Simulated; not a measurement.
# SrCl2 (fluorite (111) film, 3 layers): band gap by G0W0 on LDA

How far does one-shot GW move the LDA gap of SrCl2 (fluorite (111) film, 3 layers)?

Program: an electronic-structure code. Level of theory: LDA, then G0W0 on it, plane waves, PAW. Results are calculated unless marked as measured.

Report form: the programs' logs are mostly left out.

## (1) The starting structure

The cell holds 9 atoms: 6 Cl and 3 Sr. Its edges and angles: a = 4.933 Å, b = 4.933 Å, c = 47.300 Å, α = 90.0°, β = 90.0°, γ = 120.0°. It derives from SrCl2. Vacuum lies along c.

The start is a generated structure, not a measured one. The default PAW set here is soft_2. Its files were made with PBE. The Coulomb interaction is cut off across the vacuum.

## (2) Relaxation

Gaps follow bond lengths, so the structure is brought to rest first.

This step: DFT, LDA, plane waves, PAW.

Contents of input.yaml:

```yaml
crystal:
  lattice:
    - [4.9332718803, 0.0, 0.0]
    - [-2.4666359402, 4.2723387721, 0.0]
    - [0.0, 0.0, 47.3]
  atoms:
    - { symbol: Cl, position: [0.6666666667, 0.3333333333, 0.5638689158] }
    - { symbol: Sr, position: [0.0, 0.0, 0.5851585544] }
    - { symbol: Cl, position: [0.3333333333, 0.6666666667, 0.606448193] }
    - { symbol: Cl, position: [0.3333333333, 0.6666666667, 0.4787103614] }
    - { symbol: Sr, position: [0.6666666667, 0.3333333333, 0.5] }
    - { symbol: Cl, position: [0.0, 0.0, 0.5212896386] }
    - { symbol: Cl, position: [0.0, 0.0, 0.393551807] }
    - { symbol: Sr, position: [0.3333333333, 0.6666666667, 0.4148414456] }
    - { symbol: Cl, position: [0.6666666667, 0.3333333333, 0.4361310842] }
  periodic: [true, true, false]
kpoints:
  mp_grid: { grid: [6, 6, 1] }
hamiltonian:
  xc: lda
scf:
  occupations: { method: fermi_dirac, width: 0.02 }
relax:
  f_tol: 0.02
  max_steps: 100
```

The run is started by

```console
$ dft run input.yaml --threads 4 --pin off --max-ram 17510MiB --backend cpu --events-out ev --progress --plain --runs-dir out
```

Wall time 22 s (4 threads of Arm Neoverse V1, shared host); peak memory 1.4 GiB.

The steps of the relaxation:

```
step  energy less that of the first step (eV)  largest force component (eV/Å)
   1                                   0.0000                          0.3554
   2                                  -0.0927                          0.1405
   3                                  -0.1098                          0.0872
   4                                  -0.1116                          0.0031
   5                                  -0.1116                          0.0031
```

The run keeps the 12 symmetry operations that it works with, so distortions that break them were not tested.

The atoms that moved most (Å):

```
atom     dx     dy      dz  length
 Cl3  0.000  0.000  -0.281   0.281
 Cl7  0.000  0.000   0.281   0.281
 Sr8  0.000  0.000   0.247   0.247
 Sr2  0.000  0.000  -0.247   0.247
 Cl9  0.000  0.000   0.130   0.130
 Cl1  0.000  0.000  -0.130   0.130
 Cl4  0.000  0.000   0.100   0.100
 Cl6  0.000  0.000  -0.100   0.100
```

## (3) Bands along the symmetry lines

Levels along a band path, at the cheap level, show where the edges lie and whether the meshes to come will hold them.

The cell differs from the one that the last finished run ended in (c 47.300 → 42.200 Å).

Contents of input.yaml:

```yaml
crystal:
  lattice:
    - [4.9332718803, 0.0, 0.0]
    - [-2.4666359402, 4.2723387721, 0.0]
    - [0.0, 0.0, 42.2]
  atoms:
    - { symbol: Cl, position: [0.6666666667, 0.3333333333, 0.5685053322] }
    - { symbol: Sr, position: [0.0, 0.0, 0.5896066622] }
    - { symbol: Cl, position: [0.3333333333, 0.6666666667, 0.612664676] }
    - { symbol: Cl, position: [0.3333333333, 0.6666666667, 0.4785028451] }
    - { symbol: Sr, position: [0.6666666667, 0.3333333333, 0.5] }
    - { symbol: Cl, position: [0.0, 0.0, 0.5214971549] }
    - { symbol: Cl, position: [0.0, 0.0, 0.387335324] }
    - { symbol: Sr, position: [0.3333333333, 0.6666666667, 0.4103933378] }
    - { symbol: Cl, position: [0.6666666667, 0.3333333333, 0.4314946678] }
  periodic: [true, true, false]
kpoints:
  mp_grid: { grid: [6, 6, 1] }
  band_path:
    path:
      - [0, 0, 0]
      - [0.5, 0, 0]
      - [0.3333333333333, 0.3333333333333, 0]
      - [0, 0, 0]
    npoints: 10
hamiltonian:
  xc: lda
scf:
  occupations: { method: fermi_dirac, width: 0.02 }
  n_extra_bands: 7
output:
  eigenvalues: true
  forces: true
  stress: true
  write_density: true
  write_potential: true
  elf: true
  volumetric_format: npy
```

It took 20 s on 4 threads; peak memory 1.4 GiB.

This step gave:

* filled bands: 36
* gap: 5.018 eV
* valence top at: M
* conduction bottom at: Γ
* least direct gap: 5.295 eV
* cell height: 42.2 Å
* thickness between outer atoms: 9.509 Å
* ionisation potential (top face): 7.188 eV
* electron affinity (top face): 2.170 eV

The gap is indirect, with the least direct gap 0.28 eV higher.

Electronic bands along the path, in eV, zero at the top of the highest nominally filled band:

```
  point  band 33  band 34  band 35  band 36  band 37  band 38  band 39  band 40
      Γ    -0.39    -0.39    -0.28    -0.28     5.02     5.42     5.95     5.95
halfway    -0.37    -0.32    -0.25    -0.19     5.71     5.83     6.12     6.14
      M    -0.41    -0.35    -0.12     0.00     5.38     5.93     6.35     6.44
halfway    -0.40    -0.21    -0.14    -0.04     5.59     5.95     6.37     6.37
      K    -0.31    -0.22    -0.12    -0.12     5.83     5.83     6.36     6.52
halfway    -0.34    -0.32    -0.24    -0.15     5.85     5.97     6.00     6.21
      Γ    -0.39    -0.39    -0.28    -0.28     5.02     5.42     5.95     5.95
```

Valence density in the ca plane at fractional y = 0.000, with atoms of Sr and Cl within 0.2 Å of it. It is the smooth field of the valence electrons, not physical close to the nuclei.

Ten steps, logarithmic in the rise over the least value, from '0' (0.0 e/Å³) to '9' (2.6 e/Å³), each cell a mean:
```
00000000000000002478888742100001358888864589
00000000000000001357887532100001246888753478
00000000000000001235665421110011234666432245
00000000000000000123333322211112223333222223
00000000000000000011222233322223332221112222
00000000000000000000112333332233333211122333
00000000000000000000112344333334433211122333
00000000000000000001112333332233332211122333
00000000000000000012232222221122222332222222
00000000000000000134554322111111223454322234
00000000000000001246776531100001235777643357
00000000000000001468998642100001257898754589
00000000000000002478769742100001358858864699
```
Columns run along c (16.0 Å, from fractional 0.21 to 0.59 of the cell), rows up along a (4.9 Å). Atoms in or near the plane, at fractional coordinates: Cl at (0.52, 0.00), Cl at (0.39, 0.00).

Electrostatic potential energy in the ca plane at fractional y = 0.000, with atoms of Sr and Cl within 0.2 Å of it. With pseudopotentials it is smooth inside the atoms' cores, unlike the true potential.

Ten even steps from '0' (-47 eV) to '9' (0 eV), each cell a mean:
```
99999999999999999972001799999999995000488720
99999999999999999996336999999999998424799852
99999999999999999999889999999999999888999887
99999999999999999999999999999999999999999998
99999999999999999999999999999999999999999999
99999999999999999999998889999999888899999999
99999999999999999999998889999999888899999999
99999999999999999999999889999999988999999999
99999999999999999999999999999999999999999999
99999999999999999999999999999999999999999988
99999999999999999998668999999999998767899874
99999999999999999984003899999999996101688730
99999999999999999971001799999999984000388610
```
Columns run along c (16.0 Å, from fractional 0.21 to 0.59 of the cell; values clipped at the 3rd and 97th percentile), rows up along a (4.9 Å). Atoms in or near the plane, at fractional coordinates: Cl at (0.52, 0.00), Cl at (0.39, 0.00).

## (4) G0W0 on the 3×3×1 mesh

Now the one-shot GW correction: screening in the RPA, then the self-energy of the levels asked for.

This step: G0W0 on LDA, plane waves, PAW.

input.yaml, the sections that differ from step 3:

```yaml
kpoints:
  mp_grid: { grid: [3, 3, 1] }
scf:
  occupations: { method: fixed }
  convergence: { dr2_threshold: 1.0e-10 }
gw:
  n_empty_bands: 1058
  ecut_chi: 65.0
  qp_bands: [v3, c3]
  qp_kpoints: band_edges
  screening: { model: contour_deformation }
# crystal, hamiltonian: as in step 3
# output: removed
```

It took 8.7 min on 4 threads; peak memory 10 GiB.

Numbers from this step:

* bands summed: 1094
* plane waves in the screening matrix: 1081
* q-points in the mesh: 9
* G0W0 gap on the mesh: 7.845 eV
* k of the valence top: 0, 0.3333, 0
* k of the conduction bottom: 0, 0, 0
* starting gap on the mesh: 5.112 eV
* Z at the valence top: 0.8004
* Z at the conduction bottom: 0.8692
* least direct G0W0 gap on the computed points: 8.009 eV

The gap on the mesh goes from 5.11 eV to 7.84 eV, a correction of +2.73 eV. Between the two edge states, bare exchange in place of the xc potential would open the gap by 8.18 eV, and correlation takes back 5.45 eV. The start differs from the 5.02 eV found before because this mesh misses an edge.

Limits: finite bands, cutoff and mesh; coarse mesh for a sheet; no spin-orbit coupling. v1 is the top filled band, c1 the lowest empty one. Levels before and after the correction, in eV, zero at the valence-band top of each column:

```
           conduction bottom  valence top
Kohn-Sham               5.11         0.00
     G0W0               7.84         0.00
```

```
                    level  occupation  energy (eV)
Kohn-Sham            Γ v3           2       -0.296
Kohn-Sham         Γ v2-v1           2       -0.183
Kohn-Sham            Γ c1           0        5.112
Kohn-Sham            Γ c2           0        5.514
Kohn-Sham            Γ c3           0        6.045
Kohn-Sham  (0 0.333 0) v3           2       -0.255
Kohn-Sham  (0 0.333 0) v2           2       -0.100
Kohn-Sham  (0 0.333 0) v1           2        0.000
Kohn-Sham  (0 0.333 0) c1           0        5.670
Kohn-Sham  (0 0.333 0) c2           0        6.121
Kohn-Sham  (0 0.333 0) c3           0        6.261
     G0W0            Γ v3           2       -0.341
     G0W0         Γ v2-v1           2       -0.164
     G0W0            Γ c1           0        7.845
     G0W0            Γ c2           0        8.207
     G0W0            Γ c3           0        9.375
     G0W0  (0 0.333 0) v3           2       -0.223
     G0W0  (0 0.333 0) v2           2       -0.183
     G0W0  (0 0.333 0) v1           2        0.000
     G0W0  (0 0.333 0) c1           0        8.792
     G0W0  (0 0.333 0) c2           0        9.346
     G0W0  (0 0.333 0) c3           0        9.123
```

The parts of the quasiparticle energy at the two band edges (eV; QP = start + Σx + Σc − Vxc):

```
 run               edge  start      Σx     Σc     Vxc     Z     QP
G0W0        valence top  -7.28  -20.72   2.59  -16.60  0.80  -8.80
G0W0  conduction bottom  -2.17   -4.24  -2.85   -8.30  0.87  -0.96
```

The mesh misses an edge: the LDA gap is 5.11 eV on it and 5.02 eV over path and its own mesh together. Taking the shift of +2.73 eV as rigid gives 7.75 eV for the zone.

## (5) What spin-orbit coupling does to the gap

The many-body steps leave out spin-orbit coupling, so its effect is taken from a two-component run, with twice the bands.

This step: DFT, LDA with spin-orbit coupling, plane waves, PAW.

input.yaml, the sections that differ from step 4:

```yaml
kpoints:
  mp_grid: { grid: [6, 6, 1] }
  band_path:
    path: [[0.0, 0.0, 0.0], [0.5, 0.0, 0.0], [0.3333333333, 0.3333333333, 0.0]]
    npoints: 1
scf:
  occupations: { method: fixed }
  n_extra_bands: 14
magnetization:
  noncollinear: true
  spin_orbit: true
output:
  eigenvalues: true
  forces: true
  stress: true
# crystal, hamiltonian: as in step 4
# gw: removed
```

Wall time 87 s (4 threads); peak memory 3.9 GiB.

Numbers from this step:

- gap: 5.017 eV
- valence top at: M
- conduction bottom at: Γ
- least direct gap: 5.245 eV
- cell height: 42.2 Å
- thickness between outer atoms: 9.509 Å
- ionisation potential (top face): 7.186 eV
- electron affinity (top face): 2.169 eV

The gap is that of LDA.

With spin-orbit coupling the LDA gap goes from 5.018 eV to 5.017 eV, a change of −0.001 eV, read at the same corners and edge points and on the mesh. Added to the G0W0 gap, 7.751 eV (7.845 eV on the mesh, less 0.093 eV for edges off it), it gives 7.750 eV.

## (6) What came out

```yaml
lda_gap: 5.02 eV, indirect
g0w0_gap_on_the_mesh: 7.84 eV, from k = (0.000, 0.333, 0.000) to k = Γ
g0w0_gap_over_the_zone_rigid_shift: 7.75 eV
with_the_spin_orbit_change: 7.75 eV
gw_settings: 3×3×1 mesh, 1058 empty bands, screening to 65 eV
known_limits: not at the basis limit; coarse mesh for a sheet
```

What this shows: G0W0 changes the gap by +2.73 eV, from 5.11 eV to 7.84 eV on the mesh: the valence edge shifts by −1.52 eV and the conduction edge by +1.21 eV on the run's own scale; in a sheet such absolute shifts are far from their band limit. Z is 0.80 and 0.87 at the edges, as usual for well-defined quasiparticles. The GW step took 8.7 min, about 26 times the 20 s of the LDA step. The run is at finite bands, cutoff and mesh; with a second rung (472 bands and 36 eV gave 7.70 eV, 1094 bands and 65 eV 7.84 eV), a line in one over the bands estimates the limit at 7.96 eV on this mesh. In a film the band edges may be surface states, so its gap need not approach the bulk's. At these cutoffs the gaps of films stand short of the band limit, often by tenths of an eV, while the trend with thickness is less touched. The mesh in the plane is coarse for a sheet; gap and any exciton binding can still move on denser ones.

[Paths, hosts, dates, memory and timing lines, banners, echoed tables and standing remarks are left out of the program output.]

[Logs are printed without paths, hosts, clocks, repeated set-up lines and the standing remarks that a program may print on its own settings, such as how far it seeks lower states.]

[Runs of the session that timed out or met a known fault of the program may be left out.]

[Cells called generated may have been cut or substituted from an entry of the Crystallography Open Database or the Materials Project.]

[Hosts, paths, dates, database ids (printed as entryN), source tags and the programs' standing remarks are cut or masked in the printed files.]
